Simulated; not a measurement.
**Simulated STM of Ni monolayer on Zr(0001), started ferromagnetic**

Wanted: filled- and empty-state images of Ni monolayer on Zr(0001), started ferromagnetic.

Method: plane-wave DFT, PBE, built-in PAW, in the first sound run; inputs show where later runs differ.

**1. Set-up**

The cell holds 10 atoms: 8 Zr and 2 Ni. Its edges and angles: a = 6.460 Å, b = 3.230 Å, c = 26.841 Å, α = 90.0°, β = 90.0°, γ = 60.0°. Vacuum lies along c.

**2. Relaxing the slab**

The structure is relaxed first, because levels and dipoles at a surface follow the positions of the outer atoms.

The input, input.yaml:

```yaml
crystal:
  lattice:
    - [6.46, 0.0, 0.0]
    - [1.615, 2.7972620542, 0.0]
    - [0.0, 0.0, 26.8409259029]
  atoms:
    - { symbol: Zr, position: [0.0, 0.0, 0.3166805806] }
    - { symbol: Zr, position: [0.5, 0.0, 0.3166805806] }
    - { symbol: Zr, position: [0.33333333, 0.66666667, 0.412530292] }
    - { symbol: Zr, position: [0.83333333, 0.66666667, 0.412530292] }
    - { symbol: Zr, position: [0.0, 0.0, 0.5083800033] }
    - { symbol: Zr, position: [0.5, 0.0, 0.5083800033] }
    - { symbol: Zr, position: [0.33333333, 0.66666667, 0.6042297147] }
    - { symbol: Zr, position: [0.83333333, 0.66666667, 0.6042297147] }
    - { symbol: Ni, position: [0.0, 0.0, 0.6833194194], spin: 3.0 }
    - { symbol: Ni, position: [0.5, 0.0, 0.6833194194], spin: 3.0 }
magnetization:
  spin_polarized: true
kpoints:
  mp_grid: { grid: [5, 10, 1] }
hamiltonian:
  xc: pbe
scf:
  occupations: { method: fermi_dirac, width: 0.1 }
  convergence: { dr2_threshold: 1.0e-08 }
efield:
  axis: 3
  dipole_correction: true
  ramp_position: 0.97
  ramp_width: 0.06
relax:
  f_tol: 0.015
  max_steps: 90
  constraints: [{ sites: [0, 1, 2, 3] }]
output:
  write_potential: true
  write_density: true
  volumetric_format: npy
```

On the command line:

```bash
$ dft run input.yaml --threads 4 --pin off --max-ram 6144MiB --backend cpu --events-out ev --progress --plain --runs-dir out
```

Numbers of over 12 decimals in the logs are rounded to 6 here.

What it wrote:

```text
Warning: where an SCF of this run starts from atoms to list the orders of its open shells, Ni (sites 8, 9, from 0) starts with 2.00 μB on its 3d shell, in the place of the 3.00 μB that the deck gives it: its open shells can hold no more by Hund's first rule. To start from spheres of the given moment, type scf.initial_density.shell_occupations: []
Engine: dft, x86_64-unknown-linux-gnu
Pseudopotentials: kind: paw
Pseudopotential: Zr, paw, valence charge 12, recommended cutoff 420 eV (normal), Zr.paw
Pseudopotential: Ni, paw, valence charge 18, recommended cutoff 420 eV (normal), Ni.paw
Functional definition: PBE
  parameter kappa = 0.804
  parameter beta = 0.066725
  exchange = pbe_x(kappa = kappa, mu = beta*pi^2/3)
  correlation = pbe_c(beta = beta)
Crystal: 10 atoms, lattice volume = 485.024 Å³
Basis set: ecut = 420 eV, 9537 PW (Γ), exchange–correlation on 90×48×360 points (8 copies of the dense FFT grid, shifted against one another)
Bands: 83, of which v1, the nominal top of the filled ones, is band 66 counted from 1 (65 counted from 0)
Symmetry: 4 space group operations
k-points: 18 of 50 (time reversal used)
Non-local potential: Zr, projectors of the file, l = 0: 3, l = 1: 2, l = 2: 2, l = 3: 2
Non-local potential: Ni, projectors of the file, l = 0: 3, l = 1: 2, l = 2: 3, l = 3: 1
PAW form: soft (Blöchl's): semilocal exchange-correlation on the pseudo side does not see the compensation charge
PAW one-centre angular grid: Zr, 590 points (default); XC on 64 Gauss nodes
PAW one-centre angular grid: Ni, 590 points (default); XC on 64 Gauss nodes
Initial density: superposition of atomic densities (neutral atoms: chi_scale 0, normalization atom)
Starting moments: Σ|m| = 6 μB on 2 of 10 sites
Initial wavefunctions: pseudopotential atomic-orbital guess
Functional: x = pbe(κ = 0.804, μ = 0.219515), c = pbe(β = 0.066725)
SCF iter   1: F=—  HF=-45148.832342 eV  |F-HF|=—  |Δ(HF+E_count)|=         —  Δρ=1.99e-2 (↑1.95e-2 ↓1.99e-2)  dr2=1.03e2  dr2_m=6.42e-1  M=2.629 μB ∫|m|=3.474 μB  β_m=0.87  ethr=3.10e-3  p=0.000 e·Å  D=7.56e-9 V/Å  ΔV_dip=-0.00 eV  dr2_dipole=2.36e0  V_vac-E_F(+/−)=7.41/7.41 eV  ⟨swp⟩=9.3  Hψ=13572  notcnv=0
Mixer restart at iter 1: flushing history
efield: sawtooth ramp at fractional position 0.9700 (set: `efield.ramp_position`, or a place that a band, a saddle search or an elastic batch's reference lends), width 0.0600; the density the first Hamiltonian is built on has a dipole p = 0.000 e·Å; the dipole correction subtracts the counter field D = 7.56e-9 V/Å, which shifts the + side's vacuum level by -0.00 eV against the − side's; the planar-averaged density in the ramp window peaks in size at 5.3e-6 e/Å³
preconditioner: auto → LDOS  [metal: Δε(μ)=0.029 eV  Ē_g=3.159 eV  σ=0.100 eV  W_gap=0.07  n_scr=70 (ndim 8)  ℏωp=12.2 eV  f_vac=0.481  D(μ)=16.28/eV (n_scr^D=138)]
spin=Collinear: LDOS preconditioning applied to the charge; magnetization (m = ρ↑ − ρ↓) channel mixes plain (no charge-response kernel on spin).
SCF iter   2: F=—  HF=-45145.672266 eV  |F-HF|=—  |Δ(HF+E_count)|=    3.16e0  Δρ=1.37e-2 (↑1.37e-2 ↓1.07e-2)  dr2=3.82e1  dr2_m=1.69e-1  M=2.235 μB ∫|m|=3.317 μB  β_m=0.49  ethr=3.10e-3  p=0.032 e·Å  D=1.19e-2 V/Å  ΔV_dip=-0.32 eV  dr2_dipole=1.08e0  V_vac-E_F(+/−)=5.53/5.85 eV  ⟨swp⟩=3.7  Hψ=5339  notcnv=0
density mixer auto → msr1: a metal under ldos (density of states about μ 2.55 of a free-electron gas's, 70 screened modes)
SCF iter   3: F=—  HF=-45145.399069 eV  |F-HF|=—  |Δ(HF+E_count)|=   2.73e-1  Δρ=8.65e-3 (↑5.53e-3 ↓8.65e-3)  dr2=1.06e1  dr2_m=1.30e-1  M=1.671 μB ∫|m|=2.642 μB  β_m=0.60  ethr=3.10e-3  p=-0.009 e·Å  D=-3.40e-3 V/Å  ΔV_dip=0.09 eV  dr2_dipole=4.23e0  V_vac-E_F(+/−)=3.56/3.47 eV  ⟨swp⟩=4.7  Hψ=6360  notcnv=0
SCF iter   4: F=—  HF=-45145.615663 eV  |F-HF|=—  |Δ(HF+E_count)|=   2.17e-1  Δρ=8.11e-3 (↑6.28e-3 ↓8.11e-3)  dr2=6.30e-1  dr2_m=2.16e-1  M=1.547 μB ∫|m|=2.399 μB  β_m=0.80  ethr=3.10e-3  p=0.022 e·Å  D=8.29e-3 V/Å  ΔV_dip=-0.22 eV  dr2_dipole=9.00e-2  V_vac-E_F(+/−)=3.80/4.02 eV  ⟨swp⟩=2.4  Hψ=3817  notcnv=0
SCF iter   5: F=—  HF=-45145.918988 eV  |F-HF|=—  |Δ(HF+E_count)|=   3.03e-1  Δρ=6.31e-3 (↑4.63e-3 ↓6.31e-3)  dr2=6.11e-2  dr2_m=1.31e-1  M=1.328 μB ∫|m|=1.920 μB  β_m=0.78  ethr=4.77e-4  p=0.024 e·Å  D=9.04e-3 V/Å  ΔV_dip=-0.24 eV  dr2_dipole=2.72e-2  V_vac-E_F(+/−)=3.98/4.22 eV  ⟨swp⟩=2.6  Hψ=4324  notcnv=0
SCF iter   6: F=—  HF=-45146.095616 eV  |F-HF|=—  |Δ(HF+E_count)|=         —  Δρ=7.15e-3 (↑7.15e-3 ↓4.19e-3)  dr2=1.37e-1  dr2_m=1.33e-1  M=0.791 μB ∫|m|=1.106 μB  β_m=0.90  ethr=4.63e-5  p=0.006 e·Å  D=2.12e-3 V/Å  ΔV_dip=-0.06 eV  dr2_dipole=2.04e-5  V_vac-E_F(+/−)=4.05/4.11 eV  ⟨swp⟩=2.5  Hψ=6544  notcnv=0
SCF iter   7: F=—  HF=-45146.081194 eV  |F-HF|=—  |Δ(HF+E_count)|=   1.44e-2  Δρ=2.83e-3 (↑1.90e-3 ↓2.83e-3)  dr2=2.46e-1  dr2_m=2.08e-2  M=0.408 μB ∫|m|=0.525 μB  β_m=0.95  ethr=4.63e-5  p=-0.007 e·Å  D=-2.62e-3 V/Å  ΔV_dip=0.07 eV  dr2_dipole=1.60e-1  V_vac-E_F(+/−)=4.12/4.05 eV  ⟨swp⟩=2.2  Hψ=5694  notcnv=0
SCF iter   8: F=—  HF=-45146.087238 eV  |F-HF|=—  |Δ(HF+E_count)|=   6.04e-3  Δρ=2.30e-3 (↑2.30e-3 ↓2.01e-3)  dr2=3.20e-1  dr2_m=3.22e-4  M=0.206 μB ∫|m|=0.256 μB  β_m=0.84  ethr=4.63e-5  p=-0.004 e·Å  D=-1.61e-3 V/Å  ΔV_dip=0.04 eV  dr2_dipole=1.52e-1  V_vac-E_F(+/−)=4.07/4.03 eV  ⟨swp⟩=2.2  Hψ=5546  notcnv=0
SCF iter   9: F=—  HF=-45146.080231 eV  |F-HF|=—  |Δ(HF+E_count)|=   7.01e-3  Δρ=4.85e-4 (↑4.85e-4 ↓4.65e-4)  dr2=1.05e-1  dr2_m=8.01e-5  M=0.125 μB ∫|m|=0.153 μB  β_m=0.79  ethr=4.63e-5  p=0.003 e·Å  D=1.08e-3 V/Å  ΔV_dip=-0.03 eV  dr2_dipole=4.39e-2  V_vac-E_F(+/−)=4.07/4.10 eV  ⟨swp⟩=2.0  Hψ=4290  notcnv=0
SCF iter  10: F=—  HF=-45146.078670 eV  |F-HF|=—  |Δ(HF+E_count)|=   1.56e-3  Δρ=3.29e-4 (↑3.29e-4 ↓1.60e-4)  dr2=9.88e-3  dr2_m=7.31e-5  M=0.103 μB ∫|m|=0.124 μB  β_m=0.89  ethr=4.63e-5  p=0.008 e·Å  D=2.84e-3 V/Å  ΔV_dip=-0.08 eV  dr2_dipole=2.76e-3  V_vac-E_F(+/−)=4.09/4.17 eV  ⟨swp⟩=1.0  Hψ=3118  notcnv=0
SCF iter  11: F=—  HF=-45146.078693 eV  |F-HF|=—  |Δ(HF+E_count)|=   2.27e-5  Δρ=1.95e-4 (↑5.61e-5 ↓1.95e-4)  dr2=2.18e-4  dr2_m=4.90e-5  M=0.076 μB ∫|m|=0.088 μB  β_m=0.78  ethr=7.49e-6  p=0.008 e·Å  D=2.90e-3 V/Å  ΔV_dip=-0.08 eV  dr2_dipole=2.08e-5  V_vac-E_F(+/−)=4.12/4.20 eV  ⟨swp⟩=1.7  Hψ=3245  notcnv=0
[...]
SCF iter   6: F=—  HF=-45146.658324 eV  |F-HF|=—  |Δ(HF+E_count)|=   7.65e-6  Δρ=3.54e-5 (↑3.54e-5 ↓1.19e-5)  dr2=8.74e-6  dr2_m=1.79e-6  M=0.003 μB ∫|m|=0.004 μB  β_m=0.83  ethr=9.46e-9  p=0.003 e·Å  D=1.27e-3 V/Å  ΔV_dip=-0.03 eV  dr2_dipole=2.03e-6  V_vac-E_F(+/−)=4.17/4.21 eV  ⟨swp⟩=2.0  Hψ=5309  notcnv=0
SCF iter   7: F=—  HF=-45146.658324 eV  |F-HF|=—  |Δ(HF+E_count)|=   8.10e-9  Δρ=9.72e-6 (↑9.72e-6 ↓8.47e-6)  dr2=4.72e-7  dr2_m=3.31e-7  M=0.001 μB ∫|m|=0.002 μB  β_m=0.91  ethr=6.62e-9  p=0.003 e·Å  D=1.25e-3 V/Å  ΔV_dip=-0.03 eV  dr2_dipole=9.00e-10  V_vac-E_F(+/−)=4.17/4.21 eV  ⟨swp⟩=2.0  Hψ=3818  notcnv=0
SCF iter   8: F=—  HF=-45146.658325 eV  |F-HF|=—  |Δ(HF+E_count)|=   3.20e-7  Δρ=7.07e-6 (↑2.68e-6 ↓7.07e-6)  dr2=4.69e-7  dr2_m=6.41e-8  M=0.001 μB ∫|m|=0.001 μB  β_m=0.95  ethr=3.58e-10  p=0.003 e·Å  D=1.24e-3 V/Å  ΔV_dip=-0.03 eV  dr2_dipole=8.27e-8  V_vac-E_F(+/−)=4.17/4.21 eV  ⟨swp⟩=2.8  Hψ=5497  notcnv=0
SCF iter   9: F=—  HF=-45146.658325 eV  |F-HF|=—  |Δ(HF+E_count)|=   6.98e-9  Δρ=3.83e-6 (↑1.54e-6 ↓3.83e-6)  dr2=1.49e-7  dr2_m=1.05e-8  M=0.000 μB ∫|m|=0.001 μB  β_m=0.80  ethr=3.56e-10  p=0.003 e·Å  D=1.24e-3 V/Å  ΔV_dip=-0.03 eV  dr2_dipole=4.13e-8  V_vac-E_F(+/−)=4.17/4.21 eV  ⟨swp⟩=2.0  Hψ=4495  notcnv=0
SCF iter  10: F=—  HF=-45146.658325 eV  |F-HF|=—  |Δ(HF+E_count)|=   3.51e-9  Δρ=1.06e-6 (↑4.33e-7 ↓1.06e-6)  dr2=1.55e-8  dr2_m=1.36e-9  M=0.000 μB ∫|m|=0.000 μB  β_m=0.77  ethr=1.13e-10  p=0.003 e·Å  D=1.24e-3 V/Å  ΔV_dip=-0.03 eV  dr2_dipole=8.70e-9  V_vac-E_F(+/−)=4.17/4.21 eV  ⟨swp⟩=2.2  Hψ=4258  notcnv=0
iter 11 did not close the SCF: its close was put off for a magnetic moment that had not settled (scf_convergence_deferred on its scf_iter line)
SCF iter  11: F=-45146.658325 eV  HF=-45146.658325 eV  |F-HF|=6.26e-10  |Δ(HF+E_count)|=  8.22e-10  Δρ=2.58e-7 (↑2.58e-7 ↓2.31e-7)  dr2=1.10e-9  dr2_m=1.51e-10  M=-0.000 μB ∫|m|=0.000 μB  β_m=0.84  ethr=7.58e-12  p=0.003 e·Å  D=1.24e-3 V/Å  ΔV_dip=-0.03 eV  dr2_dipole=2.64e-10  V_vac-E_F(+/−)=4.17/4.21 eV  ⟨swp⟩=6.0  Hψ=17993  notcnv=0
SCF iter  12: F=-45146.658325 eV  HF=-45146.658325 eV  |F-HF|=1.55e-9  |Δ(HF+E_count)|=   1.96e-9  Δρ=2.11e-7 (↑2.11e-7 ↓1.76e-7)  dr2=1.24e-9  dr2_m=5.19e-11  M=-0.000 μB ∫|m|=0.000 μB  ethr=1.00e-12  p=0.003 e·Å  D=1.24e-3 V/Å  ΔV_dip=-0.03 eV  dr2_dipole=5.91e-10  V_vac-E_F(+/−)=4.17/4.21 eV  ⟨swp⟩=4.8  Hψ=16014  notcnv=0
the starting moments were not kept: the SCF closed with an absolute magnetisation of 1.9e-4 μB, where they sum to 6 μB in size (2 sites). That is at most 0.1 of that sum. Measured as dr2_m measures the in/out step, that magnetisation stands 1.3e-9 eV from none, at or under the dr2_threshold of 1.0e-8 eV: it is no larger than a step whose dr2_m would equal this threshold.
SCF 4 converged in 12 iterations: F = -45146.658325 eV  dr2 = 1.24e-9
relax step   4: F+E_penalty+E_count = -45146.65832477 eV  Δ(F+E_penalty+E_count) = -1.996e-3 eV  max|allowed force component| = 3.434e-3 eV/Å  Δτ_max = 0.0171 Å  (12 SCF iters, accepted)
NSCF: frozen V_eff on 18 k-points
the band table was solved once a step of the walk had ended and its energy, with any forces and stress, was formed, with the checks that follow a solve (12730 applications of the Hamiltonian). They found nothing against the state; the energy, forces and stress were not computed again (output.eigenvalues in the input reference)
WARN: The output density's exchange-correlation potential varies sharply where the density is thin. Do not read a vacuum level from v_tot or v_xc, or from such a field of the output density. On a cell that repeats whose density bears no net charge and no dipole along the vacuum's axis use v_es (v_loc + v_h of the components); under efield.dipole_correction with no amplitude use v_es + v_field, which holds any externa [...]
SCF converged after 12 iterations
Magnetization: -0.0000 μB (66.0000 up, 66.0000 down)
Absolute magnetization: 0.0002 μB (∫|ρ↑−ρ↓|, with the PAW one-centre terms)
Spin contamination: 0.0000 ħ² per cell (⟨S²⟩ above its minimum at these occupations)
Per-site moments (μB) at R_I (Å): [(-2.8693439739531715e-5, 1.310711), (-2.869343973953328e-5, 1.310711), (4.761012398503835e-6, 1.310711), (4.761012398503313e-6, 1.310711), (3.4405589242142564e-6, 1.330052), (3.440558924160076e-6, 1.330052), (6.413779035510789e-6, 1.051445), (6.413779035525598e-6, 1.051445), (1.1027176989204388e-5, 1.051445), (1.102717698916453e-5, 1.051445)]
Free energy (F): -45146.658325 eV
Harris-Foulkes:  -45146.658325 eV  (|F-HF|=1.55e-9)
Internal energy: -45146.190046 eV  (E = F + TS)
E sigma→0 (E₀):  -45146.424186 eV
Entropy (-TS):   -0.468278 eV (-46.828 meV/atom)
Fermi energy:    3.855614 eV
Dipole field:    D = 0.001264 V/Å  (p = 0.003387 e·Å, saw-weighted, corrected)
Work function:   Φ+ = 4.1735 eV   Φ− = 4.2075 eV
Levels:          The Fermi level and band energies are counted from a zero that moves with the ramp; work functions are not
--- Per-component energies (eV) ---
  E_band       = -2808.992040
  E_kinetic    = 3222.501477
  E_local      = -130056.813891  (includes V_loc(G=0)·N_el)
  E_nonlocal   = 1930.280722
  E_hartree    = 62774.173794
  E_xc         = -1453.562612
  E_vxc        = -1733.368048  (∫ρ·V_xc dr)
  E_paw        = -26905.651287  (= ΣΔE_a)
  E_vpaw       = -1719.857297  (= ΣTr[D̂ρ^β])
  E_aug_tail   = 0.001196  (compensation charges beyond the density's cutoff)
  E_efield     = 0.000002  (sawtooth field / dipole correction)
  E_vefield    = -0.089271  (∫n·V_field dr)
  E_ewald      = 45342.880554
  E_smearing   = -0.468278  (= −TS)
  E_closure    = -0.000000  (closes the sum)
  Σ components = -45146.658325   (vs F -45146.658325, Δ=0.00e0)
--- Forces (eV/Å), atoms counted from 1 ---
  atom   1  Zr    -0.00000001     0.00000000     0.45801901
  atom   2  Zr    -0.00000001     0.00000000     0.45801901
  atom   3  Zr     0.00000002    -0.00000001    -0.45735076
  atom   4  Zr     0.00000002    -0.00000001    -0.45735076
  atom   5  Zr     0.00000001    -0.00000001    -0.00343427
  atom   6  Zr     0.00000001    -0.00000001    -0.00343427
  atom   7  Zr     0.00000000    -0.00000000     0.00076755
  atom   8  Zr     0.00000000    -0.00000000     0.00076755
  atom   9  Ni    -0.00000001     0.00000001     0.00198474
  atom  10  Ni    -0.00000001     0.00000001     0.00198474
  max |Σ_I F_I| component: 2.75e-5 eV/Å
--- Band table (eV; the first three rows and the last of 36) ---
  k-point 0 ↑: bands = [... 62 lower, 3.6148, 3.7866, 4.2539, 4.3490, 4.4691, 4.7198, 4.7365, 4.7365, ... 13 higher]
  k-point 1 ↑: bands = [... 62 lower, 3.6925, 3.7199, 4.0964, 4.1848, 4.2039, 4.3754, 4.5624, 4.6077, ... 13 higher]
  k-point 2 ↑: bands = [... 62 lower, 3.3813, 3.5454, 3.6178, 3.8070, 3.8532, 4.0669, 4.1322, 4.2679, ... 13 higher]
  k-point 17 ↓: bands = [... 62 lower, 3.3040, 3.3040, 3.5272, 3.5272, 3.8655, 3.8655, 4.2112, 4.2112, ... 13 higher]
--- Relaxed structure (4 steps of the walk, 4 accepted, 0 SCFs on fresh bases) ---
  F+E_penalty+E_count = -45146.65832477 eV   max|allowed force component| = 3.434e-3 eV/Å
  atoms:
    - { symbol: Zr, position: [0.0, 0.0, 0.3166805806] }
    - { symbol: Zr, position: [0.500000, 0.0, 0.3166805806] }
    - { symbol: Zr, position: [0.33333333, 0.666667, 0.412530] }
    - { symbol: Zr, position: [0.833333, 0.66666667, 0.412530] }
    - { symbol: Zr, position: [2.6460468647964027e-9, -2.6460468638049697e-9, 0.510529] }
    - { symbol: Zr, position: [0.500000, -2.6460468638049697e-9, 0.510529] }
    - { symbol: Zr, position: [0.333333, 0.666667, 0.609126] }
    - { symbol: Zr, position: [0.833333, 0.666667, 0.609126] }
    - { symbol: Ni, position: [1.3747908199184425e-8, -1.3747908203545024e-8, 0.673866] }
    - { symbol: Ni, position: [0.500000, -1.3747908203545022e-8, 0.673866] }
```

Elapsed: 3.1 min, on 4 threads of Intel Xeon Platinum 8488C (Sapphire Rapids), shared host; peak memory 1.9 GiB; 12 min of CPU time.

The steps of the relaxation:

```tsv
step	energy less that of the first step (eV)	largest force component (eV/Å)
1	0.0000	1.2605
2	-0.5653	0.2485
3	-0.5776	0.0958
4	-0.5796	0.0034
```

Forces are held to the 4 operations that the run works with; a distortion that breaks them can't arise in this run.

The atoms that moved most (Å):

```tsv
atom	dx	dy	dz	length
Ni10	0.000	0.000	-0.254	0.254
Ni9	0.000	0.000	-0.254	0.254
Zr7	0.000	0.000	0.131	0.131
Zr8	0.000	0.000	0.131	0.131
Zr5	0.000	0.000	0.058	0.058
Zr6	0.000	0.000	0.058	0.058
```

This step gave:

```
energy at zero smearing        : -45146.4242 eV
work function, upper face      : 4.174 eV
work function, lower face      : 4.207 eV
dipole along the normal        : 0.003387 e·Å
step between the vacuum levels : -0.03393 eV
```

The relaxation took 4 steps and lowered the energy by 0.58 eV; the largest force on the free atoms ends at 0.0034 eV/Å.

The work function of the upper face is 4.17 eV.

(Continued in part 2 of 3.)

[Logs are printed without paths, hosts, clocks, repeated set-up lines and the standing remarks that a program may print on its own settings, such as how far it seeks lower states.]

[Hosts, paths, dates, database ids (printed as entryN), source tags and the programs' standing remarks are cut or masked in the printed files.]
